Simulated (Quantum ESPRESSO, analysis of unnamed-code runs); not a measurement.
# Calculated records

### Vibrations at Be_Zn in ZnO (P6_3mc) from displaced atoms (Quantum ESPRESSO)

The cell holds 72 atoms: 35 Zn, 36 O and 1 Be. Cell: a = 9.843 Å, b = 9.843 Å, c = 10.592 Å, α = 90.0°, β = 90.0°, γ = 120.0°. It derives from ZnO. Nearest the centre at fractional (0.444, 0.556, 0.001): Be34 at 0.02 Å, O35 at 1.72 Å, O48 at 1.73 Å, O40 at 1.73 Å, O16 at 1.73 Å, Zn45 at 3.16 Å, Zn37 at 3.16 Å, Zn41 at 3.16 Å.

* method: Quantum ESPRESSO plane-wave DFT, PBE, GBRV 1.5 PBE potentials; relaxation of all atoms of a defect supercell at fixed charge in a uniform background (and 2 further levels or steps)
* program: Quantum ESPRESSO 7.5 and analysis of the unnamed code runs 0.2.0
* settings of one run: cutoff 612.256 eV, 468 bands, valence Zn: 20.0, Be: 4.0, O: 6.0 e, potential kinds Zn: us, Be: us, O: us
* cost: 31 runs, 78 min in all on 4 MPI ranks of Arm Neoverse V1, shared host (the runs of this entry)
* notes: Limits: harmonic modes at zero temperature, one cell at the zone centre, and PBE’s own bond lengths, which move frequencies by a few per cent; hydrogen in a bridge or a short hydrogen bond is strongly anharmonic, and modes on the outer displaced atoms depend on the cut.
* atoms displaced: 5
* highest modes: 602, 570 (2 modes), 525, 450 cm⁻¹
* highest mode lies on: Be34, share 0.80

The highest mode lies at 602 cm⁻¹, with a share of 0.80 on Be34. In the relaxed cell the nearest neighbours of Be34 are O35 at 1.71 Å, O16 at 1.74 Å and O40 at 1.74 Å.

[Hosts, paths, dates, database ids (printed as entryN), source tags and the programs' standing remarks are cut or masked in the printed files.]
